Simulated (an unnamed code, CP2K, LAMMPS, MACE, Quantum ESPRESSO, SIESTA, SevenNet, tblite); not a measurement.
# Running Li+ PF6- in diethyl carbonate and 1,3-dioxolane at 300 K (100 atoms) with CP2K, part 2 of 3

Aim: run Li+ PF6- in diethyl carbonate and 1,3-dioxolane at 300 K (100 atoms) in CP2K and see how near its forces come to a plane-wave reference.

Program: CP2K 2026.2; the method stands at each step. Banners, paths, timers and routine set-up lines are dropped from the logs unmarked, and long logs keep their key lines alone; longer cuts are marked.

So far. Step 2 (PBE, DZVP-MOLOPT-SR, 800/50 Ry, OT DIIS): Forces lie 14 % from the reference's. Step 3 (PBE, DZVP-MOLOPT-SR, 560/50 Ry, OT DIIS): Against the first run (14 %), the force difference from the reference is 15 %: the grid matters here.

## Step 4: PBE, DZVP-MOLOPT-SR, 280/50 Ry, OT DIIS

Method: Kohn-Sham DFT, PBE, GTH-PBE pseudopotentials, Gaussian and plane waves, DZVP-MOLOPT-SR-GTH, orbital transformation.

The input, input.inp:

```
&GLOBAL
  PROJECT cell
  RUN_TYPE ENERGY_FORCE
  PRINT_LEVEL LOW
&END GLOBAL
&FORCE_EVAL
  METHOD QS
  STRESS_TENSOR ANALYTICAL
  &DFT
    BASIS_SET_FILE_NAME BASIS_MOLOPT
    POTENTIAL_FILE_NAME GTH_POTENTIALS
    &MGRID
      CUTOFF 280
      REL_CUTOFF 50
    &END MGRID
    &QS
      EPS_DEFAULT 1.0E-12
    &END QS
    &SCF
      SCF_GUESS ATOMIC
      EPS_SCF 1.0E-06
      MAX_SCF 30
      &OT
        MINIMIZER DIIS
        PRECONDITIONER FULL_ALL
        ENERGY_GAP 0.001
      &END OT
      &OUTER_SCF
        EPS_SCF 1.0E-06
        MAX_SCF 8
      &END OUTER_SCF
      &PRINT
        &RESTART OFF
        &END RESTART
      &END PRINT
    &END SCF
    &XC
      &XC_FUNCTIONAL PBE
      &END XC_FUNCTIONAL
    &END XC
    &PRINT
      &MULLIKEN ON
      &END MULLIKEN
      &HIRSHFELD ON
        SHAPE_FUNCTION DENSITY
      &END HIRSHFELD
      &MO_CUBES
        NHOMO 1
        NLUMO 4
        WRITE_CUBE F
      &END MO_CUBES
    &END PRINT
  &END DFT
  &SUBSYS
    &CELL
      A 10.57902 0.00000 0.00000
      B 0.00000 10.57902 0.00000
      C 0.00000 0.00000 10.57902
    &END CELL
    &COORD
      SCALED
[... 100 atom lines left out: the same atoms as in the first run ...]
    &END COORD
    &KIND C
      BASIS_SET DZVP-MOLOPT-SR-GTH-q4
      POTENTIAL GTH-PBE-q4
    &END KIND
    &KIND O
      BASIS_SET DZVP-MOLOPT-SR-GTH-q6
      POTENTIAL GTH-PBE-q6
    &END KIND
    &KIND H
      BASIS_SET DZVP-MOLOPT-SR-GTH-q1
      POTENTIAL GTH-PBE-q1
    &END KIND
    &KIND P
      BASIS_SET DZVP-MOLOPT-SR-GTH-q5
      POTENTIAL GTH-PBE-q5
    &END KIND
    &KIND F
      BASIS_SET DZVP-MOLOPT-SR-GTH-q7
      POTENTIAL GTH-PBE-q7
    &END KIND
    &KIND Li
      BASIS_SET DZVP-MOLOPT-SR-GTH-q3
      POTENTIAL GTH-PBE-q3
    &END KIND
  &END SUBSYS
  &PRINT
    &FORCES ON
    &END FORCES
    &STRESS_TENSOR ON
    &END STRESS_TENSOR
  &END PRINT
&END FORCE_EVAL
```

Started as:

```console
> OMP_NUM_THREADS=2 cp2k.psmp -i input.inp > output.txt
```

Numbers of over 12 decimals in the logs are rounded to 6 here.

Log:

```text
CP2K| version string:                                       CP2K version 2026.2
 CP2K| Input file name                                                 input.inp
 GLOBAL| Basis set file name                                        BASIS_MOLOPT
 GLOBAL| Potential file name                                      GTH_POTENTIALS
 GLOBAL| Run type                                                   ENERGY_FORCE
 GLOBAL| Total number of message passing processes                             1
 GLOBAL| Number of threads for this process                                    2
 TOTAL NUMBERS AND MAXIMUM NUMBERS
  Total number of            - Atomic kinds:                                   6
                             - Atoms:                                        100
[... lines left out ...]
 Number of electrons:                                                        354
[... lines left out ...]
  Step     Update method    Convergence         Total energy    Change
[... lines left out ...]
  Total energy:                                              -832.059316
[... lines left out ...]
  Step     Update method    Convergence         Total energy    Change
[... lines left out ...]
  *** SCF run converged in     5 steps ***
[... lines left out ...]
  Total energy:                                              -832.059395
[... lines left out ...]
  outer SCF loop converged in   2 iterations or   35 steps
[... lines left out ...]
  Total Charge                                                           -0.000
 !-----------------------------------------------------------------------------!
  Eigenvalues of the occupied subspace spin            1
      -1.70170571     -1.68748027     -1.66345318     -1.00724439
      -1.00220763     -0.99641379     -0.93871417     -0.93866406
      -0.93611226     -0.92057725     -0.91869937     -0.91823279
[...]
-0.09238957     -0.08690011     -0.08392984     -0.07883222
      -0.05895098
 Fermi Energy [eV] :   -1.604138
  Using OT eigensolver for additional unoccupied orbitals spin            1
  Lowest Eigenvalues of the unoccupied subspace spin            1
 OT| Eigensolver reached convergence in 213 iterations
       0.12309660      0.13593444      0.14055915      0.14840132
 HOMO - LUMO gap [eV] :    4.953767
 ENERGY| Total FORCE_EVAL ( QS ) energy [hartree]           -832.059395
 FORCES| Atomic forces [hartree/bohr]
 FORCES|   Atom     x               y               z               |f|
 FORCES|      1 -1.85106772E-03  7.99258879E-03  1.11173572E-03   8.27912336E-03
 FORCES|      2 -2.09816391E-02  1.77845684E-02  9.71556470E-03   2.91704002E-02
 FORCES|      3  2.55552882E-02 -2.15976419E-03 -3.25289012E-02   4.14230219E-02
[...]
FORCES|     99  1.26456118E-02 -3.87051059E-03  2.59843675E-03   1.34775452E-02
 FORCES|    100  1.26478650E-03  3.33924561E-03  4.00650360E-03   5.36677904E-03
 FORCES| Sum     2.70399829E-03 -1.23258471E-03 -1.04584151E-02
 FORCES| Total atomic force                                       1.08724109E-02
 STRESS| Analytical stress tensor [bar]
 STRESS|                        x                   y                   z
 STRESS|      x        3.19100305871E+04   7.95277442037E+03  -9.61441263808E+03
 STRESS|      y        7.95277442037E+03   5.88721559357E+04   1.69796401091E+03
 STRESS|      z       -9.61441263808E+03   1.69796401091E+03   2.26176168568E+04
 STRESS| 1/3 Trace                                             3.77999344598E+04
```

Compared with the plane-wave run:

| Item | Value |
| --- | --- |
| r.m.s. force component | 1.021 eV/Å |
| r.m.s. difference of force components | 166 meV/Å |
| longest difference of force vectors | 738.2 meV/Å |
| force difference over r.m.s. force | 17.41 % |
| slope of forces against the reference's | 1.058 |
| correlation of force components | 0.9882 |
| gap (highest filled to lowest empty level) | 4.954 eV |
| gap difference | -0.0187 eV |
| pressure | 3.78 GPa |
| pressure difference | 0.9575 GPa |
| energy less the same-level run's | -5.848 meV/atom |
| r.m.s. force difference from the same-level run | 116.2 meV/Å |

This is a coarse setting, run to see what it loses.

Against the first run (14 %), the force difference from the reference is 17 %: the grid matters here.

The forces add up to 0.56 eV/Å instead of zero, usually a sign of too coarse a grid.

## Step 5: PBE, DZVP-MOLOPT-SR, 800/30 Ry, OT DIIS

Method: Kohn-Sham DFT, PBE, GTH-PBE pseudopotentials, Gaussian and plane waves, DZVP-MOLOPT-SR-GTH, orbital transformation.

Edit input.inp of step 4 so:

```diff
@@ -12,4 +12,5 @@
     &MGRID
-      CUTOFF 280
-      REL_CUTOFF 50
+      CUTOFF 800
+      REL_CUTOFF 30
+      NGRIDS 5
     &END MGRID
@@ -60,4 +61,27 @@
     &COORD
-      SCALED
-[... 100 atom lines left out: the same atoms as in the first run ...]
+      C 1.11937 9.94089 1.22844
+      C 1.17882 0.37862 0.13457
+      O 2.07613 10.44520 9.72847
+      C 2.29797 0.78084 8.79709
+      O 1.78542 1.90063 8.71087
+      O 3.23379 0.38836 7.86000
+      C 3.37058 1.35549 6.77343
+      C 4.12476 2.59334 7.24345
+      H 0.43787 10.27646 2.02927
+      H 0.74519 9.05374 0.78877
+      H 2.12035 9.64447 1.53882
+      H 1.62071 1.34861 0.46082
+      H 0.18947 0.47986 10.17808
+      H 3.94957 0.88367 5.98624
+      H 2.38853 1.55342 6.31504
+      H 4.80520 2.41551 8.04355
+      H 3.32816 3.31716 7.49809
+      H 4.61880 3.02899 6.41618
+      C 7.49513 5.99968 9.12366
+      C 8.81275 6.61559 8.76176
+[... 76 atom lines left out ...]
+      F 0.00243 2.38832 2.48681
+      Li 4.84117 9.20808 7.89808
+      Li 7.13280 1.42076 2.63830
+      Li 0.75873 3.41311 9.14535
     &END COORD
```

Log:

```text
CP2K| version string:                                       CP2K version 2026.2
 CP2K| Input file name                                                 input.inp
 GLOBAL| Basis set file name                                        BASIS_MOLOPT
 GLOBAL| Potential file name                                      GTH_POTENTIALS
 GLOBAL| Run type                                                   ENERGY_FORCE
 GLOBAL| Total number of message passing processes                             1
 GLOBAL| Number of threads for this process                                    2
 TOTAL NUMBERS AND MAXIMUM NUMBERS
  Total number of            - Atomic kinds:                                   6
                             - Atoms:                                        100
[... lines left out ...]
 Number of electrons:                                                        354
[... lines left out ...]
  Step     Update method    Convergence         Total energy    Change
[... lines left out ...]
  Total energy:                                              -832.039853
[... lines left out ...]
  Step     Update method    Convergence         Total energy    Change
[... lines left out ...]
  *** SCF run converged in     5 steps ***
[... lines left out ...]
  Total energy:                                              -832.039932
[... lines left out ...]
  outer SCF loop converged in   2 iterations or   35 steps
[... lines left out ...]
  Total Charge                                                           -0.000
 !-----------------------------------------------------------------------------!
  Eigenvalues of the occupied subspace spin            1
      -1.70175364     -1.68771855     -1.66338283     -1.00715790
      -1.00229510     -0.99640547     -0.93875309     -0.93863868
      -0.93620315     -0.92056284     -0.91878380     -0.91831338
[...]
-0.09231891     -0.08674018     -0.08380099     -0.07869942
      -0.05871572
 Fermi Energy [eV] :   -1.597736
  Using OT eigensolver for additional unoccupied orbitals spin            1
  Lowest Eigenvalues of the unoccupied subspace spin            1
 OT| Eigensolver reached convergence in 213 iterations
       0.12319566      0.13639437      0.14071637      0.14910600
 HOMO - LUMO gap [eV] :    4.950061
 ENERGY| Total FORCE_EVAL ( QS ) energy [hartree]           -832.039932
 FORCES| Atomic forces [hartree/bohr]
 FORCES|   Atom     x               y               z               |f|
 FORCES|      1 -1.65279959E-03  7.99127224E-03  1.05169893E-03   8.22789458E-03
 FORCES|      2 -2.09377976E-02  1.73497657E-02  9.97697052E-03   2.89645591E-02
 FORCES|      3  2.61057331E-02 -3.41350127E-03 -3.11944585E-02   4.08197934E-02
[...]
FORCES|     99  1.14065194E-02 -3.73811324E-03  1.83679625E-03   1.21431460E-02
 FORCES|    100 -1.39134024E-03  1.69104126E-03  5.65148748E-03   6.06092063E-03
 FORCES| Sum     3.67669104E-03  2.52445941E-03 -8.13226165E-04
 FORCES| Total atomic force                                       4.53346326E-03
 STRESS| Analytical stress tensor [bar]
 STRESS|                        x                   y                   z
 STRESS|      x        3.07906085908E+04   8.00419654230E+03  -9.60009495620E+03
 STRESS|      y        8.00419654230E+03   5.76259904565E+04   1.63147953455E+03
 STRESS|      z       -9.60009495620E+03   1.63147953455E+03   2.17555574348E+04
 STRESS| 1/3 Trace                                             3.67240521607E+04
```

Compared with the plane-wave run:

- r.m.s. force component: 1.017 eV/Å
- r.m.s. difference of force components: 132 meV/Å
- longest difference of force vectors: 611.4 meV/Å
- force difference over r.m.s. force: 13.84 %
- slope of forces against the reference's: 1.059
- correlation of force components: 0.9931
- gap (highest filled to lowest empty level): 4.95 eV
- gap difference: -0.0224 eV
- pressure: 3.672 GPa
- pressure difference: 0.8499 GPa
- energy less the same-level run's: -0.5518 meV/atom
- r.m.s. force difference from the same-level run: 5.606 meV/Å

This is a coarse setting, run to see what it loses.

Against the first run (14 %), the force difference from the reference is 14 %: the change moves forces by 5.6 meV/Å r.m.s., so most of the difference comes from elsewhere.

## Step 6: PBE+D3, DZVP-MOLOPT-SR, 800/50 Ry, OT DIIS

Method: Kohn-Sham DFT, PBE+D3, GTH-PBE pseudopotentials, Gaussian and plane waves, DZVP-MOLOPT-SR-GTH, orbital transformation.

Edit input.inp of step 5 so:

```diff
@@ -13,3 +13,3 @@
       CUTOFF 800
-      REL_CUTOFF 30
+      REL_CUTOFF 50
       NGRIDS 5
@@ -40,2 +40,10 @@
       &END XC_FUNCTIONAL
+      &VDW_POTENTIAL
+        POTENTIAL_TYPE PAIR_POTENTIAL
+        &PAIR_POTENTIAL
+          TYPE DFTD3
+          PARAMETER_FILE_NAME dftd3.dat
+          REFERENCE_FUNCTIONAL PBE
+        &END PAIR_POTENTIAL
+      &END VDW_POTENTIAL
     &END XC
```

Log:

```text
CP2K| version string:                                       CP2K version 2026.2
 CP2K| Input file name                                                 input.inp
 GLOBAL| Basis set file name                                        BASIS_MOLOPT
 GLOBAL| Potential file name                                      GTH_POTENTIALS
[... lines left out ...]
  Total energy:                                              -832.188558
[... lines left out ...]
  Step     Update method    Convergence         Total energy    Change
[... lines left out ...]
  *** SCF run converged in     5 steps ***
[... lines left out ...]
  Total energy:                                              -832.188637
[... lines left out ...]
  outer SCF loop converged in   2 iterations or   35 steps
[... lines left out ...]
 Fermi Energy [eV] :   -1.596963
[... lines left out ...]
 OT| Eigensolver reached convergence in 213 iterations
[... lines left out ...]
 ENERGY| Total FORCE_EVAL ( QS ) energy [hartree]           -832.188637
[... lines left out ...]
 FORCES|      1 -1.55664098E-03  8.07862714E-03  1.12054008E-03   8.30318961E-03
 FORCES|      2 -2.09365228E-02  1.72714427E-02  1.03899660E-02   2.90618670E-02
 FORCES|      3  2.68134287E-02 -3.60447287E-03 -3.14183618E-02   4.14616165E-02
[...]
FORCES|     99  1.14402274E-02 -3.47333062E-03  1.77507128E-03   1.20869230E-02
 FORCES|    100 -1.36528779E-03  1.84945929E-03  5.70824786E-03   6.15374715E-03
 FORCES| Sum     1.21229011E-03  3.05602890E-03 -1.93292102E-03
 FORCES| Total atomic force                                       3.81380960E-03
 STRESS| Analytical stress tensor [bar]
 STRESS|                        x                   y                   z
 STRESS|      x        2.46076262548E+04   8.03493022413E+03  -9.74489525188E+03
 STRESS|      y        8.03493022413E+03   5.15625885402E+04   1.49491227800E+03
 STRESS|      z       -9.74489525188E+03   1.49491227800E+03   1.55974632997E+04
 STRESS| 1/3 Trace                                             3.05892260316E+04
```

Hardware: 2 threads.

Numbers from this run, and their distance from the reference:

```yaml
r_m_s_force_component: 1.02 eV/Å
r_m_s_difference_of_force_components: 139.3 meV/Å
longest_difference_of_force_vectors: 620.4 meV/Å
force_difference_over_r_m_s_force: 14.6 %
slope_of_forces_against_the_reference_s: 1.062
correlation_of_force_components: 0.9923
spacing_of_highest_filled_and_lowest_empty_level: 4.952 eV
gap_difference: -0.0207 eV
pressure: 3.059 GPa
pressure_difference: 0.2364 GPa
```

Against the first run (14 %), the force difference from the reference is 15 %; the model has changed, so this is no error of the program alone.

(Part 2 of 3 ends here.)

[Also dropped from logs without a mark: logging warnings of Python, and SIESTA's first energy breakdown and zero terms.]

[Logs are printed without paths, hosts, clocks, repeated set-up lines and the standing remarks that a program may print on its own settings, such as how far it seeks lower states.]

[Hosts, paths, dates, database ids (printed as entryN), source tags and the programs' standing remarks are cut or masked in the printed files.]

[This study's Quantum ESPRESSO runs used version 7.5.]
